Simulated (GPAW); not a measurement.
# Work function of a 8-layer slab of W(100) at several levels

Aim: the work function of both faces of a 8-layer slab of W(100), and its spread over functionals and bases.

Calculated with GPAW 26.7.0; GPAW, PAW setups; slab in vacuum, relaxation, in the first sound run; inputs show where later runs differ.

This is a report of a sequence of runs, with most program output left out.

**1. The structure**

The cell holds 8 atoms: 8 W. Its edges and angles: a = 3.160 Å, b = 3.160 Å, c = 29.060 Å, α = 90.0°, β = 90.0°, γ = 90.0°. Vacuum lies along c.

**2. Relaxing the atoms**

Forces are removed first; all later runs use this geometry. The lowest 4 atoms are held at bulk positions and keep their forces.

File run.py:

```python
import json
import numpy as np
from ase import Atoms
from ase.constraints import FixAtoms
from ase.optimize import BFGS
from gpaw import GPAW, PW

slab = Atoms(
    ['W', 'W', 'W', 'W', 'W', 'W', 'W', 'W'],
    positions=[
        [1.58000, 1.58000, 9.00000],
        [0.00000, 0.00000, 10.58000],
        [1.58000, 1.58000, 12.16000],
        [0.00000, 0.00000, 13.74000],
        [1.58000, 1.58000, 15.32000],
        [0.00000, 0.00000, 16.90000],
        [1.58000, 1.58000, 18.48000],
        [0.00000, 0.00000, 20.06000]],
    cell=[[3.16, 0.0, 0.0], [0.0, 3.16, 0.0], [0.0, 0.0, 29.06]],
    pbc=[True, True, False])

slab.calc = GPAW(mode=PW(400), xc='PBE', kpts={'size': (10, 10, 1), 'gamma': True},
                 occupations={'name': 'fermi-dirac', 'width': 0.1}, nbands='160%',
                 convergence={'density': 1e-05}, maxiter=200,
                 poissonsolver={'dipolelayer': 'xy'},
                 symmetry={'tolerance': 1e-3, 'extra_ids': [1, 1, 1, 1, 0, 0, 0, 0]}, txt='slab.txt')
result = {}
slab.set_constraint(FixAtoms([0, 1, 2, 3]))
path = []
opt = BFGS(slab, maxstep=0.2)
opt.attach(lambda: path.append((slab.get_potential_energy(), slab.positions.tolist(), slab.get_forces().tolist())))
result['relaxed'] = bool(opt.run(fmax=0.03, steps=40))
result['path'] = path
energy = slab.get_potential_energy()
fermi = slab.calc.get_fermi_level()
v = slab.calc.get_electrostatic_potential().mean((0, 1)) - fermi
n = slab.calc.get_pseudo_density().mean((0, 1))
L = slab.cell[2, 2]
z = np.arange(len(v)) * L / len(v)
low, high = slab.positions[:, 2].min(), slab.positions[:, 2].max()
below, above = np.interp([low - 6.8, high + 6.8], z, v)
slopes = [np.interp(x, z, np.gradient(v, z)) for x in (low - 6.8, high + 6.8)]
eps = np.array([[slab.calc.get_eigenvalues(k, s) for k in range(len(slab.calc.get_ibz_k_points()))]
                for s in range(slab.calc.get_number_of_spins())]) - fermi
top, bottom = eps[eps < 0].max(), eps[eps > 0].min()
dipole = slab.get_dipole_moment()[2]
print(f'energy {energy:.4f} eV, Fermi level {fermi:.4f} eV, dipole {dipole:.5f} e A')
print(f'potential 6.8 A off the faces, from the Fermi level: lower {below:.4f} eV, upper {above:.4f} eV')
print(f'slope of the potential there: lower {slopes[0]:.5f}, upper {slopes[1]:.5f} eV/A')
print(f'nearest levels on the mesh: {top:.4f} and {bottom:.4f} eV')
print('magnetic moment', round(slab.get_magnetic_moment(), 3))
result.update(energy=energy, fermi=fermi, dipole=dipole, below=below, above=above, slopes=slopes, edges=[top, bottom],
              z=z.tolist(), v=v.tolist(), n=n.tolist(), positions=slab.positions.tolist(),
              forces=slab.get_forces(apply_constraint=False).tolist(), moments=slab.get_magnetic_moments().tolist())
json.dump(result, open('result.json', 'w'))
```

Run with:

```sh
$ OMP_NUM_THREADS=1 OPENBLAS_NUM_THREADS=1 python run.py
```

The job ended after 20 min (1 thread of Intel Xeon 6975P-C (Granite Rapids), shared host; peak memory 0.39 GiB).

The steps of the relaxation:

```
step  energy less that of the first step (eV)  largest force (eV/Å)
   1                                   0.0000                1.6623
   2                                  -0.0588                1.1813
   3                                  -0.1229                0.3746
   4                                  -0.1269                0.2384
   5                                  -0.1286                0.1495
   6                                  -0.1303                0.0366
   7                                  -0.1303                0.0213
```

The atoms that moved most (Å):

```
atom     dx     dy      dz  length
  W7  0.000  0.000   0.077   0.077
  W8  0.000  0.000  -0.077   0.077
  W5  0.000  0.000   0.022   0.022
  W6  0.000  0.000   0.021   0.021
```

The relaxed structure:

```cif
data_structure
_symmetry_space_group_name_H-M 'P 1'
_symmetry_Int_Tables_number 1
_cell_length_a 3.1600
_cell_length_b 3.1600
_cell_length_c 29.0600
_cell_angle_alpha 90.000
_cell_angle_beta 90.000
_cell_angle_gamma 90.000
_cell_volume 290.18
loop_
_atom_site_label
_atom_site_type_symbol
_atom_site_fract_x
_atom_site_fract_y
_atom_site_fract_z
_atom_site_occupancy
W1 W 0.50000 0.50000 0.30970 1
W2 W 0.00000 0.00000 0.36407 1
W3 W 0.50000 0.50000 0.41844 1
W4 W 0.00000 0.00000 0.47281 1
W5 W 0.50000 0.50000 0.52793 1
W6 W 0.00000 0.00000 0.58226 1
W7 W 0.50000 0.50000 0.63859 1
W8 W 0.00000 0.00000 0.68763 1
```

This step gave:

| Property | Result |
| --- | --- |
| dipole along the normal | 0.003939 e·Å |
| levels nearest the Fermi level on the mesh | -0.007745, 0.01617 eV from the Fermi level |
| upper work function | 4.119 eV |
| lower work function | 4.204 eV |

The electrostatic potential energy of an electron (without an applied field's), less the Fermi level, planar mean oscillates, so the rows of the table below give means over windows of 1.61 Å about each position, cut where the curve ends. Its maxima inside the range that stand out by 2 % of the span (Å: eV): 9.8: -8.51, 11.4: -9.13, 12.9: -9.04, 14.5: -8.63, 16.1: -8.97, 17.8: -8.18, 19.3: -11.4. Its minima: 9.0: -19.9, 10.5: -20.6, 12.2: -20.7, 13.8: -20.5, 15.4: -20.5, 16.9: -20.5, 18.6: -20.7, 19.9: -20.2.

Table of electrostatic potential energy of an electron (without an applied field's), less the Fermi level, planar mean by z; means over each step:

```
z (Å)  electrostatic potential energy of an electron (without an applied field's), less the Fermi level, planar mean (eV)
 0.81                                                                                                                4.20
 2.42                                                                                                                4.20
 4.02                                                                                                                4.20
 5.63                                                                                                                4.16
 7.24                                                                                                                2.76
 8.85                                                                                                               -12.5
10.46                                                                                                               -14.4
12.07                                                                                                               -14.5
13.68                                                                                                               -14.4
15.29                                                                                                               -14.4
16.90                                                                                                               -14.3
18.51                                                                                                               -14.8
20.12                                                                                                               -12.9
21.73                                                                                                                2.70
23.34                                                                                                                4.08
24.95                                                                                                                4.12
26.56                                                                                                                4.12
28.17                                                                                                                4.12
```

The pseudo valence density, planar mean oscillates, so the rows of the table below give means over windows of 1.51 Å about each position, cut where the curve ends. Its maxima inside the range that stand out by 2 % of the span (Å: e/Å³): 9.0: 1.34, 10.5: 1.36, 12.1: 1.32, 13.8: 1.36, 15.3: 1.35, 17.0: 1.33, 18.5: 1.37, 20.0: 1.36. Its minima: 9.7: 0.546, 11.4: 0.522, 12.9: 0.522, 14.6: 0.521, 16.1: 0.521, 17.7: 0.493, 19.4: 0.659.

Pseudo valence density, planar mean against z; means over each step:

z (Å), pseudo valence density, planar mean (e/Å³) and a bar:
```
     3.78       0.00 
     5.29       0.00 
     6.80       0.01 
     8.31       0.51 ################
     9.82       0.87 ###########################
    11.33       0.87 ###########################
    12.84       0.87 ###########################
    14.35       0.86 ###########################
    15.86       0.88 ############################
    17.37       0.86 ###########################
    18.88       0.96 ##############################
    20.39       0.72 ######################
    21.90       0.03 #
    23.41       0.00 
    24.92       0.00
```

The relaxation lowered the energy of the cell by 0.130 eV (energies extrapolated to zero smearing; the optimiser's log prints free energies). The largest force left on a free atom is 0.021 eV/Å.

**3. Plane waves, PBE**

The work function is the vacuum plateau of the electrostatic potential less the Fermi level; a dipole layer lets the two faces have plateaus of their own.

This step: GPAW, PAW setups; slab in vacuum (GPAW 26.7.0).

run.py, as its differences from that of step 2:

```diff
@@ -3,4 +3,2 @@
 from ase import Atoms
-from ase.constraints import FixAtoms
-from ase.optimize import BFGS
 from gpaw import GPAW, PW
@@ -14,6 +12,6 @@
         [0.00000, 0.00000, 13.74000],
-        [1.58000, 1.58000, 15.32000],
-        [0.00000, 0.00000, 16.90000],
-        [1.58000, 1.58000, 18.48000],
-        [0.00000, 0.00000, 20.06000]],
+        [1.58000, 1.58000, 15.34151],
+        [-0.00000, -0.00000, 16.92056],
+        [1.58000, 1.58000, 18.55746],
+        [-0.00000, -0.00000, 19.98260]],
     cell=[[3.16, 0.0, 0.0], [0.0, 3.16, 0.0], [0.0, 0.0, 29.06]],
@@ -25,10 +23,4 @@
                  poissonsolver={'dipolelayer': 'xy'},
-                 symmetry={'tolerance': 1e-3, 'extra_ids': [1, 1, 1, 1, 0, 0, 0, 0]}, txt='slab.txt')
+                 symmetry={'tolerance': 1e-3}, txt='slab.txt')
 result = {}
-slab.set_constraint(FixAtoms([0, 1, 2, 3]))
-path = []
-opt = BFGS(slab, maxstep=0.2)
-opt.attach(lambda: path.append((slab.get_potential_energy(), slab.positions.tolist(), slab.get_forces().tolist())))
-result['relaxed'] = bool(opt.run(fmax=0.03, steps=40))
-result['path'] = path
 energy = slab.get_potential_energy()
```

Wall time 4.5 min (1 thread); peak memory 0.38 GiB.

This step gave:

```
dipole along the normal                    : 0.004910 e·Å
levels nearest the Fermi level on the mesh : -0.007743, 0.01617 eV from the Fermi level
```

The electrostatic potential energy of an electron (without an applied field's), less the Fermi level, planar mean oscillates, so the rows of the table below give means over windows of 1.61 Å about each position, cut where the curve ends. Its maxima inside the range that stand out by 2 % of the span (Å: eV): 9.8: -8.51, 11.4: -9.13, 12.9: -9.04, 14.5: -8.63, 16.1: -8.97, 17.8: -8.18, 19.3: -11.4. Its minima: 9.0: -19.9, 10.5: -20.6, 12.2: -20.7, 13.8: -20.5, 15.4: -20.5, 16.9: -20.5, 18.6: -20.7, 19.9: -20.2.

The electrostatic potential energy of an electron (without an applied field's), less the Fermi level, planar mean by z; means over each step:

(Unchanged from step 2.)

The pseudo valence density, planar mean oscillates, so the rows of the table below give means over windows of 1.51 Å about each position, cut where the curve ends. Its maxima inside the range that stand out by 2 % of the span (Å: e/Å³): 9.0: 1.34, 10.5: 1.36, 12.1: 1.32, 13.8: 1.36, 15.3: 1.35, 17.0: 1.33, 18.5: 1.37, 20.0: 1.36. Its minima: 9.7: 0.546, 11.4: 0.522, 12.9: 0.522, 14.6: 0.521, 16.1: 0.521, 17.7: 0.493, 19.4: 0.659.

The pseudo valence density, planar mean by z; means over each step:

z (Å), pseudo valence density, planar mean (e/Å³) and a bar:
```
     3.78       0.00 
     5.29       0.00 
     6.80       0.01 
     8.31       0.51 ################
     9.82       0.87 ###########################
    11.33       0.87 ###########################
    12.84       0.87 ###########################
    14.35       0.86 ###########################
    15.86       0.88 ############################
    17.37       0.86 ###########################
    18.88       0.96 ##############################
    20.39       0.72 ######################
    21.90       0.03 #
    23.41       0.00 
    24.92       0.00
```

Force by atom:

```
atom  x (eV/Å)  y (eV/Å)  z (eV/Å)  size
  W1      0.00      0.00      1.37  1.37
  W2      0.00      0.00     -1.71  1.71
  W3      0.00      0.00      0.09  0.09
  W4      0.00      0.00      0.20  0.20
  W5      0.00      0.00     -0.01  0.01
  W6      0.00      0.00      0.02  0.02
  W7      0.00      0.00      0.02  0.02
  W8      0.00      0.00      0.02  0.02
```

The potential is flat to 7.9e-5 eV/Å where it is read, so the vacuum is wide enough.

**4. Self-consistent run: xc = "revPBE"**

The same geometry under revPBE, to see how far the functional moves the levels against the vacuum.

run.py, as its differences from that of step 3:

```diff
@@ -19,3 +19,3 @@
 
-slab.calc = GPAW(mode=PW(400), xc='PBE', kpts={'size': (10, 10, 1), 'gamma': True},
+slab.calc = GPAW(mode=PW(400), xc='revPBE', kpts={'size': (10, 10, 1), 'gamma': True},
                  occupations={'name': 'fermi-dirac', 'width': 0.1}, nbands='160%',
```

Elapsed: 4.6 min, on 1 thread; peak memory 0.39 GiB.

This step gave:

```yaml
dipole_along_the_normal: 0.005187 e·Å
levels_nearest_the_fermi_level_on_the_mesh: -0.007568, 0.01805 eV from the Fermi level
upper_work_function: 3.985 eV
lower_work_function: 4.074 eV
```

The electrostatic potential energy of an electron (without an applied field's), less the Fermi level, planar mean oscillates, so the rows of the table below give means over windows of 1.61 Å about each position, cut where the curve ends. Its maxima inside the range that stand out by 2 % of the span (Å: eV): 9.8: -8.58, 11.4: -9.19, 12.9: -9.10, 14.5: -8.70, 16.1: -9.04, 17.8: -8.25, 19.3: -11.5. Its minima: 9.0: -20.0, 10.5: -20.6, 12.2: -20.7, 13.8: -20.6, 15.4: -20.5, 16.9: -20.6, 18.6: -20.7, 19.9: -20.2.

The electrostatic potential energy of an electron (without an applied field's), less the Fermi level, planar mean by z; means over each step:

z (Å), electrostatic potential energy of an electron (without an applied field's), less the Fermi level, planar mean (eV) and a bar from the least value:
```
     0.81        4.1 ##############################
     2.42        4.1 ##############################
     4.02        4.1 ##############################
     5.63        4.0 ##############################
     7.24        2.6 ############################
     8.85      -12.5 ####
    10.46      -14.4 #
    12.07      -14.6 
    13.68      -14.5 #
    15.29      -14.5 #
    16.90      -14.4 #
    18.51      -14.9 
    20.12      -13.0 ###
    21.73        2.6 ############################
    23.34        3.9 ##############################
    24.95        4.0 ##############################
    26.56        4.0 ##############################
    28.17        4.0 ##############################
```

The pseudo valence density, planar mean oscillates, so the rows of the table below give means over windows of 1.51 Å about each position, cut where the curve ends. Its maxima inside the range that stand out by 2 % of the span (Å: e/Å³): 9.0: 1.34, 10.5: 1.36, 12.1: 1.32, 13.8: 1.36, 15.3: 1.35, 17.0: 1.33, 18.5: 1.37, 20.0: 1.36. Its minima: 9.7: 0.545, 11.4: 0.521, 12.9: 0.522, 14.6: 0.521, 16.1: 0.521, 17.7: 0.492, 19.4: 0.659.

The pseudo valence density, planar mean by z; means over each step:

```csv
z (Å),"pseudo valence density, planar mean (e/Å³)"
3.78,1.8e-5
5.29,4.9e-4
6.80,0.0137
8.31,0.506
9.82,0.865
11.33,0.866
12.84,0.871
14.35,0.860
15.86,0.880
17.37,0.859
18.88,0.960
20.39,0.719
21.90,0.0261
23.41,9.1e-4
24.92,3.5e-5
```

Force by atom:

```
atom  x (eV/Å)  y (eV/Å)  z (eV/Å)  size
  W1      0.00      0.00      1.19  1.19
  W2      0.00      0.00     -1.72  1.72
  W3      0.00      0.00      0.09  0.09
  W4      0.00      0.00      0.20  0.20
  W5      0.00      0.00     -0.01  0.01
  W6      0.00      0.00      0.03  0.03
  W7      0.00      0.00      0.00  0.00
  W8      0.00      0.00      0.22  0.22
```

The upper face's work function is 3.985 eV, against 4.119 eV in the first plane-wave PBE run at this geometry.

**5. Self-consistent run: xc = "LDA"**

The same geometry under LDA, to see how far the functional moves the levels against the vacuum.

run.py, as its differences from that of step 4:

```diff
@@ -19,3 +19,3 @@
 
-slab.calc = GPAW(mode=PW(400), xc='revPBE', kpts={'size': (10, 10, 1), 'gamma': True},
+slab.calc = GPAW(mode=PW(400), xc='LDA', kpts={'size': (10, 10, 1), 'gamma': True},
                  occupations={'name': 'fermi-dirac', 'width': 0.1}, nbands='160%',
```

It took 4.4 min on 1 thread; peak memory 0.39 GiB.

This step gave:

- dipole along the normal: 0.004476 e·Å
- levels nearest the Fermi level on the mesh: -0.007251, 0.006970 eV from the Fermi level
- upper work function: 4.412 eV
- lower work function: 4.488 eV

The upper face's work function is 4.412 eV, against 4.119 eV in the first plane-wave PBE run at this geometry.

**6. OptPBE vdW: xc = "optPBE-vdW"**

The same geometry under optPBE-vdW, to see how far the functional moves the levels against the vacuum (the van der Waals functionals take revPBE setups).

run.py, as its differences from that of step 5:

```diff
@@ -19,3 +19,3 @@
 
-slab.calc = GPAW(mode=PW(400), xc='LDA', kpts={'size': (10, 10, 1), 'gamma': True},
+slab.calc = GPAW(mode=PW(400), xc='optPBE-vdW', kpts={'size': (10, 10, 1), 'gamma': True},
                  occupations={'name': 'fermi-dirac', 'width': 0.1}, nbands='160%',
```

Run time: 4.8 min. Hardware: 1 thread; peak memory 0.54 GiB.

This step gave:

- dipole along the normal: 0.004116 e·Å
- levels nearest the Fermi level on the mesh: -0.003973, 0.001188 eV from the Fermi level
- upper work function: 4.334 eV
- lower work function: 4.404 eV

The upper face's work function is 4.334 eV, against 4.119 eV in the first plane-wave PBE run at this geometry.

**7. Self-consistent run: xc = "vdW-DF2"**

The same geometry under vdW-DF2, to see how far the functional moves the levels against the vacuum (the van der Waals functionals take revPBE setups).

run.py, as its differences from that of step 6:

```diff
@@ -19,3 +19,3 @@
 
-slab.calc = GPAW(mode=PW(400), xc='optPBE-vdW', kpts={'size': (10, 10, 1), 'gamma': True},
+slab.calc = GPAW(mode=PW(400), xc='vdW-DF2', kpts={'size': (10, 10, 1), 'gamma': True},
                  occupations={'name': 'fermi-dirac', 'width': 0.1}, nbands='160%',
```

Run time: 7.2 min. Hardware: 1 thread; peak memory 0.54 GiB.

This step gave:

```
dipole along the normal                    : 0.003566 e·Å
levels nearest the Fermi level on the mesh : -0.003269, 0.02545 eV from the Fermi level
upper work function                        : 4.504 eV
lower work function                        : 4.564 eV
```

The upper face's work function is 4.504 eV, against 4.119 eV in the first plane-wave PBE run at this geometry.

**8. Self-consistent run: xc = "RPBE"**

The same geometry under RPBE, to see how far the functional moves the levels against the vacuum.

run.py, as its differences from that of step 7:

```diff
@@ -19,3 +19,3 @@
 
-slab.calc = GPAW(mode=PW(400), xc='vdW-DF2', kpts={'size': (10, 10, 1), 'gamma': True},
+slab.calc = GPAW(mode=PW(400), xc='RPBE', kpts={'size': (10, 10, 1), 'gamma': True},
                  occupations={'name': 'fermi-dirac', 'width': 0.1}, nbands='160%',
```

The job ended after 4.8 min (1 thread; peak memory 0.39 GiB).

This step gave:

```
dipole along the normal                    : 0.005195 e·Å
levels nearest the Fermi level on the mesh : -0.007138, 0.01855 eV from the Fermi level
upper work function                        : 3.965 eV
lower work function                        : 4.055 eV
```

The upper face's work function is 3.965 eV, against 4.119 eV in the first plane-wave PBE run at this geometry.

[end of part 1 of 2]

[Logs are printed without paths, hosts, clocks, repeated set-up lines and the standing remarks that a program may print on its own settings, such as how far it seeks lower states.]

[Hosts, paths, dates, database ids (printed as entryN), source tags and the programs' standing remarks are cut or masked in the printed files.]
